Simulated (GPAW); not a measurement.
# 1T-TiSe2 monolayer: work function by functional and basis, part 2 of 2

Wanted: work functions and dipole of 1T-TiSe2 monolayer, with the cost of each level.

GPAW 26.7.0; GPAW, PAW setups; layer in a repeated cell with vacuum, relaxation of atoms and in-plane cell (the session's first sound run).

So far, upper work function (eV): step 3 (the slab's potential, PBE, GPAW) 5.38; step 4 (GPAW, PAW setups) 5.57.

### Step 5. Self-consistent run: xc = "RPBE"

Level of this step: GPAW, PAW setups; slab in vacuum (GPAW).

The same geometry under RPBE, to see how far the functional moves the levels against the vacuum.

run.py reads:

```python
import json
import numpy as np
from ase import Atoms
from gpaw import GPAW, PW

slab = Atoms(
    ['Se', 'Ti', 'Se'],
    positions=[
        [1.76850, 1.02105, 8.00000],
        [0.00000, -0.00000, 9.55168],
        [-0.00000, 2.04209, 11.10336]],
    cell=[[3.53701, -0.0, 0.0], [-1.7685, 3.06314, 0.0], [0.0, 0.0, 19.1034]],
    pbc=[True, True, False])

slab.calc = GPAW(mode=PW(400), xc='RPBE', kpts={'size': (9, 9, 1), 'gamma': True},
                 occupations={'name': 'fermi-dirac', 'width': 0.05}, nbands='160%',
                 convergence={'density': 1e-05}, maxiter=200,
                 poissonsolver={'dipolelayer': 'xy'},
                 symmetry={'tolerance': 1e-3}, txt='slab.txt')
result = {}
energy = slab.get_potential_energy()
fermi = slab.calc.get_fermi_level()
v = slab.calc.get_electrostatic_potential().mean((0, 1)) - fermi
n = slab.calc.get_pseudo_density().mean((0, 1))
L = slab.cell[2, 2]
z = np.arange(len(v)) * L / len(v)
low, high = slab.positions[:, 2].min(), slab.positions[:, 2].max()
below, above = np.interp([low - 5.8, high + 5.8], z, v)
slopes = [np.interp(x, z, np.gradient(v, z)) for x in (low - 5.8, high + 5.8)]
eps = np.array([[slab.calc.get_eigenvalues(k, s) for k in range(len(slab.calc.get_ibz_k_points()))]
                for s in range(slab.calc.get_number_of_spins())]) - fermi
top, bottom = eps[eps < 0].max(), eps[eps > 0].min()
dipole = slab.get_dipole_moment()[2]
print(f'energy {energy:.4f} eV, Fermi level {fermi:.4f} eV, dipole {dipole:.5f} e A')
print(f'potential 5.8 A off the faces, from the Fermi level: lower {below:.4f} eV, upper {above:.4f} eV')
print(f'slope of the potential there: lower {slopes[0]:.5f}, upper {slopes[1]:.5f} eV/A')
print(f'nearest levels on the mesh: {top:.4f} and {bottom:.4f} eV')
print('magnetic moment', round(slab.get_magnetic_moment(), 3))
result.update(energy=energy, fermi=fermi, dipole=dipole, below=below, above=above, slopes=slopes, edges=[top, bottom],
              z=z.tolist(), v=v.tolist(), n=n.tolist(), positions=slab.positions.tolist(),
              forces=slab.get_forces(apply_constraint=False).tolist(), moments=slab.get_magnetic_moments().tolist())
json.dump(result, open('result.json', 'w'))
```

Started as:

```
$ OMP_NUM_THREADS=1 OPENBLAS_NUM_THREADS=1 python run.py
```

Log:

```text
energy -15.9384 eV, Fermi level -1.6141 eV, dipole -0.00028 e A
potential 5.8 A off the faces, from the Fermi level: lower 5.2680 eV, upper 5.2750 eV
slope of the potential there: lower -0.00007, upper 0.00007 eV/A
nearest levels on the mesh: -0.1997 and 0.0382 eV
magnetic moment 0.0
```

Wall time 18 s (1 thread of Arm Neoverse V2, shared host); peak memory 0.19 GiB.

This step gave:

```
levels nearest the Fermi level on the mesh : -0.1997, 0.03821 eV from the Fermi level
upper work function                        : 5.275 eV
lower work function                        : 5.268 eV
```

The upper face's work function is 5.275 eV, against 5.383 eV in the first plane-wave PBE run at this geometry.

### Step 6. Self-consistent run: xc = "LDA"

The same geometry under LDA, to see how far the functional moves the levels against the vacuum.

Edit run.py of step 5 so:

```diff
@@ -14,3 +14,3 @@
 
-slab.calc = GPAW(mode=PW(400), xc='RPBE', kpts={'size': (9, 9, 1), 'gamma': True},
+slab.calc = GPAW(mode=PW(400), xc='LDA', kpts={'size': (9, 9, 1), 'gamma': True},
                  occupations={'name': 'fermi-dirac', 'width': 0.05}, nbands='160%',
```

Log:

```text
energy -18.8963 eV, Fermi level -2.0257 eV, dipole -0.00027 e A
potential 5.8 A off the faces, from the Fermi level: lower 5.6643 eV, upper 5.6714 eV
slope of the potential there: lower -0.00007, upper 0.00007 eV/A
nearest levels on the mesh: -0.1474 and 0.0327 eV
magnetic moment 0.0
```

It took 17 s on 1 thread; peak memory 0.18 GiB.

This step gave:

- dipole along the normal: -2.74e-4 e·Å
- levels nearest the Fermi level on the mesh: -0.1474, 0.03272 eV from the Fermi level
- upper work function: 5.671 eV
- lower work function: 5.664 eV

Electrostatic potential energy of an electron (without an applied field's), less the Fermi level, planar mean against z:

```
z (Å)  electrostatic potential energy of an electron (without an applied field's), less the Fermi level, planar mean (eV)
    0                                                                                                                5.67
    1                                                                                                                5.66
    2                                                                                                                5.66
    3                                                                                                                5.66
    4                                                                                                                5.66
    5                                                                                                                5.66
    6                                                                                                                5.55
    7                                                                                                                3.31
    8                                                                                                               -16.6
    9                                                                                                               -5.55
   10                                                                                                               -7.04
   11                                                                                                               -16.0
   12                                                                                                                2.47
   13                                                                                                                5.52
   14                                                                                                                5.66
   15                                                                                                                5.67
   16                                                                                                                5.67
   17                                                                                                                5.67
   18                                                                                                                5.67
```

The upper face's work function is 5.671 eV, against 5.383 eV in the first plane-wave PBE run at this geometry.

### Step 7. Self-consistent run: xc = "vdW-DF2"

The same geometry under vdW-DF2, to see how far the functional moves the levels against the vacuum (the van der Waals functionals take revPBE setups).

Edit run.py of step 6 so:

```diff
@@ -14,3 +14,3 @@
 
-slab.calc = GPAW(mode=PW(400), xc='LDA', kpts={'size': (9, 9, 1), 'gamma': True},
+slab.calc = GPAW(mode=PW(400), xc='vdW-DF2', kpts={'size': (9, 9, 1), 'gamma': True},
                  occupations={'name': 'fermi-dirac', 'width': 0.05}, nbands='160%',
```

Log:

```text
energy -189.4585 eV, Fermi level -1.9091 eV, dipole -0.00028 e A
potential 5.8 A off the faces, from the Fermi level: lower 5.6736 eV, upper 5.6807 eV
slope of the potential there: lower -0.00015, upper 0.00015 eV/A
nearest levels on the mesh: -0.2321 and 0.0410 eV
magnetic moment 0.0
```

Run time: 29 s. Hardware: 1 thread; peak memory 0.34 GiB.

Numbers from this step:

```yaml
dipole_along_the_normal: -2.76e-4 e·Å
levels_nearest_the_fermi_level_on_the_mesh: -0.2321, 0.04095 eV from the Fermi level
upper_work_function: 5.681 eV
lower_work_function: 5.674 eV
```

The upper face's work function is 5.681 eV, against 5.383 eV in the first plane-wave PBE run at this geometry.

### Step 8. Self-consistent run: xc = "revPBE"

The same geometry under revPBE, to see how far the functional moves the levels against the vacuum.

Edit run.py of step 7 so:

```diff
@@ -14,3 +14,3 @@
 
-slab.calc = GPAW(mode=PW(400), xc='vdW-DF2', kpts={'size': (9, 9, 1), 'gamma': True},
+slab.calc = GPAW(mode=PW(400), xc='revPBE', kpts={'size': (9, 9, 1), 'gamma': True},
                  occupations={'name': 'fermi-dirac', 'width': 0.05}, nbands='160%',
```

Log:

```text
energy -16.0774 eV, Fermi level -1.6265 eV, dipole -0.00028 e A
potential 5.8 A off the faces, from the Fermi level: lower 5.2716 eV, upper 5.2787 eV
slope of the potential there: lower -0.00007, upper 0.00007 eV/A
nearest levels on the mesh: -0.1949 and 0.0378 eV
magnetic moment 0.0
```

The job ended after 18 s (1 thread; peak memory 0.19 GiB).

Numbers from this step:

```yaml
levels_nearest_the_fermi_level_on_the_mesh: -0.1949, 0.03785 eV from the Fermi level
upper_work_function: 5.279 eV
lower_work_function: 5.272 eV
```

The electrostatic potential energy of an electron (without an applied field's), less the Fermi level, planar mean by z:

```
z (Å)  electrostatic potential energy of an electron (without an applied field's), less the Fermi level, planar mean (eV)
    0                                                                                                                5.28
    1                                                                                                                5.27
    2                                                                                                                5.27
    3                                                                                                                5.27
    4                                                                                                                5.27
    5                                                                                                                5.27
    6                                                                                                                5.16
    7                                                                                                                2.94
    8                                                                                                               -17.0
    9                                                                                                               -6.00
   10                                                                                                               -7.50
   11                                                                                                               -16.4
   12                                                                                                                2.10
   13                                                                                                                5.12
   14                                                                                                                5.27
   15                                                                                                                5.28
   16                                                                                                                5.28
   17                                                                                                                5.28
   18                                                                                                                5.28
```

The upper face's work function is 5.279 eV, against 5.383 eV in the first plane-wave PBE run at this geometry.

### Step 9. Real-space grid: mode = "fd"

A real-space grid is a second complete basis, so it checks the plane-wave result.

Edit run.py of step 8 so:

```diff
@@ -3,3 +3,3 @@
 from ase import Atoms
-from gpaw import GPAW, PW
+from gpaw import GPAW
 
@@ -14,3 +14,3 @@
 
-slab.calc = GPAW(mode=PW(400), xc='revPBE', kpts={'size': (9, 9, 1), 'gamma': True},
+slab.calc = GPAW(mode='fd', h=0.18, xc='PBE', kpts={'size': (9, 9, 1), 'gamma': True},
                  occupations={'name': 'fermi-dirac', 'width': 0.05}, nbands='160%',
```

Log:

```text
energy -16.9825 eV, Fermi level -5.3805 eV, dipole -0.00042 e A
potential 5.8 A off the faces, from the Fermi level: lower 5.3770 eV, upper 5.3841 eV
slope of the potential there: lower -0.00001, upper 0.00001 eV/A
nearest levels on the mesh: -0.1797 and 0.0367 eV
magnetic moment 0.0
```

Run time: 42 s. Hardware: 1 thread; peak memory 0.34 GiB.

This step gave:

| Item | Value |
| --- | --- |
| dipole along the normal | -4.17e-4 e·Å |
| levels nearest the Fermi level on the mesh | -0.1797, 0.03674 eV from the Fermi level |
| upper work function | 5.384 eV |
| lower work function | 5.377 eV |

The upper face's work function is 5.384 eV, against 5.383 eV in the first plane-wave PBE run at this geometry.

### Step 10. Atomic orbitals: mode = "lcao"

Atom-centred orbitals end a few angstrom from the surface, which tests how much the density's tail matters.

Edit run.py of step 9 so:

```diff
@@ -14,4 +14,4 @@
 
-slab.calc = GPAW(mode='fd', h=0.18, xc='PBE', kpts={'size': (9, 9, 1), 'gamma': True},
-                 occupations={'name': 'fermi-dirac', 'width': 0.05}, nbands='160%',
+slab.calc = GPAW(mode='lcao', basis='dzp', h=0.18, xc='PBE', kpts={'size': (9, 9, 1), 'gamma': True},
+                 occupations={'name': 'fermi-dirac', 'width': 0.05}, nbands='120%',
                  convergence={'density': 1e-05}, maxiter=200,
```

Log:

```text
energy -16.4523 eV, Fermi level -5.3273 eV, dipole -0.00042 e A
potential 5.8 A off the faces, from the Fermi level: lower 5.3238 eV, upper 5.3308 eV
slope of the potential there: lower 0.00000, upper 0.00000 eV/A
nearest levels on the mesh: -0.1920 and 0.0370 eV
magnetic moment 0.0
```

It took 35 s on 1 thread; peak memory 0.24 GiB.

Numbers from this step:

* levels nearest the Fermi level on the mesh: -0.1920, 0.03699 eV from the Fermi level
* upper work function: 5.331 eV
* lower work function: 5.324 eV

The electrostatic potential energy of an electron (without an applied field's), less the Fermi level, planar mean by z:

```
z (Å)  electrostatic potential energy of an electron (without an applied field's), less the Fermi level, planar mean (eV)
    0                                                                                                                5.33
    1                                                                                                                5.32
    2                                                                                                                5.32
    3                                                                                                                5.32
    4                                                                                                                5.32
    5                                                                                                                5.32
    6                                                                                                                5.25
    7                                                                                                                3.05
    8                                                                                                               -17.0
    9                                                                                                               -6.04
   10                                                                                                               -7.51
   11                                                                                                               -16.4
   12                                                                                                                2.19
   13                                                                                                                5.22
   14                                                                                                                5.33
   15                                                                                                                5.33
   16                                                                                                                5.33
   17                                                                                                                5.33
   18                                                                                                                5.33
   19                                                                                                                5.33
```

The upper face's work function is 5.331 eV, against 5.383 eV in the first plane-wave PBE run at this geometry.

### Step 11. The ladder

Times are for 1 thread of Arm Neoverse V2, shared host. Results by setting:

```
no.         run  upper work function (eV)  lower work function (eV)  time  memory (GiB)
  1          pw                     5.383                     5.376  18 s          0.19
  2  optPBE vdW                     5.572                     5.565  28 s          0.34
  3        RPBE                     5.275                     5.268  18 s          0.19
  4         LDA                     5.671                     5.664  17 s          0.18
  5     vdW DF2                     5.681                     5.674  29 s          0.34
  6      revPBE                     5.279                     5.272  18 s          0.19
  7          fd                     5.384                     5.377  42 s          0.34
  8        lcao                     5.331                     5.324  35 s          0.24
```

### Step 12. Side by side

Results and costs are gathered.

This step: comparison of work functions, dipole and cost (GPAW 26.7.0).

Ladder, by row:

```
      step  code  work function, upper (eV)  work function, lower (eV)  dipole (e Å)  wall time (s)  peak memory (GiB)  threads
        pw  GPAW                      5.383                      5.376      -2.76e-4          17.83               0.19        1
optPBE-vdW  GPAW                      5.572                      5.565      -2.76e-4          28.43               0.34        1
      RPBE  GPAW                      5.275                      5.268      -2.76e-4          17.93               0.19        1
       LDA  GPAW                      5.671                      5.664      -2.74e-4          16.97               0.18        1
   vdW-DF2  GPAW                      5.681                      5.674      -2.76e-4          28.65               0.34        1
    revPBE  GPAW                      5.279                      5.272      -2.76e-4          17.82               0.19        1
        fd  GPAW                      5.384                      5.377      -4.17e-4          41.57               0.34        1
      lcao  GPAW                      5.331                      5.324      -4.17e-4          35.34               0.24        1
```

### Step 13. A changed run

One more run, with changed settings.

This step: GPAW, PAW setups; slab in vacuum (GPAW 26.7.0).

Edit run.py of step 10 so:

```diff
@@ -3,3 +3,3 @@
 from ase import Atoms
-from gpaw import GPAW
+from gpaw import GPAW, PW
 
@@ -12,7 +12,7 @@
     cell=[[3.53701, -0.0, 0.0], [-1.7685, 3.06314, 0.0], [0.0, 0.0, 19.1034]],
-    pbc=[True, True, False])
+    pbc=[True, True, True])
 
-slab.calc = GPAW(mode='lcao', basis='dzp', h=0.18, xc='PBE', kpts={'size': (9, 9, 1), 'gamma': True},
-                 occupations={'name': 'fermi-dirac', 'width': 0.05}, nbands='120%',
-                 convergence={'density': 1e-05}, maxiter=200,
+slab.calc = GPAW(mode=PW(400), xc='PBE', kpts={'size': (9, 9, 1), 'gamma': True},
+                 occupations={'name': 'fermi-dirac', 'width': 0.05}, nbands='160%',
+                 convergence={'density': 1e-05}, maxiter=75,
                  poissonsolver={'dipolelayer': 'xy'},
```

Log:

```text
AssertionError
```

Wall time 0.76 s (1 thread); peak memory 0.13 GiB.

The input was rejected at the start.

The fault put into the input: a dipole layer in a cell that repeats along the normal (pbc_z = true).

### Step 14. Summary of results

| Quantity | Value |
| --- | --- |
| work function, upper and lower face | 5.383 and 5.376 eV |
| dipole along the normal | -2.8e-4 e Å, near the numerical noise |

**Reading.** With plane waves and PBE the work function is 5.38 eV on the upper face and 5.38 eV on the lower. Over the sound runs of the table the upper face's work function spans 5.275 (RPBE) to 5.681 eV (vdW-DF2). The small printed dipole stands for a step of 4.6 meV from the lower to the upper face, and the probes find 7.1 meV; values this small are near the numerical noise of both. The runs had no spin polarisation, so a magnetic state, which thin layers of d-metal atoms can have, wasn't tested. The layer's cell and atoms come from the relaxation; spin-orbit coupling and temperature are left out.

[Logs are printed without paths, hosts, clocks, repeated set-up lines and the standing remarks that a program may print on its own settings, such as how far it seeks lower states.]

[Hosts, paths, dates, database ids (printed as entryN), source tags and the programs' standing remarks are cut or masked in the printed files.]
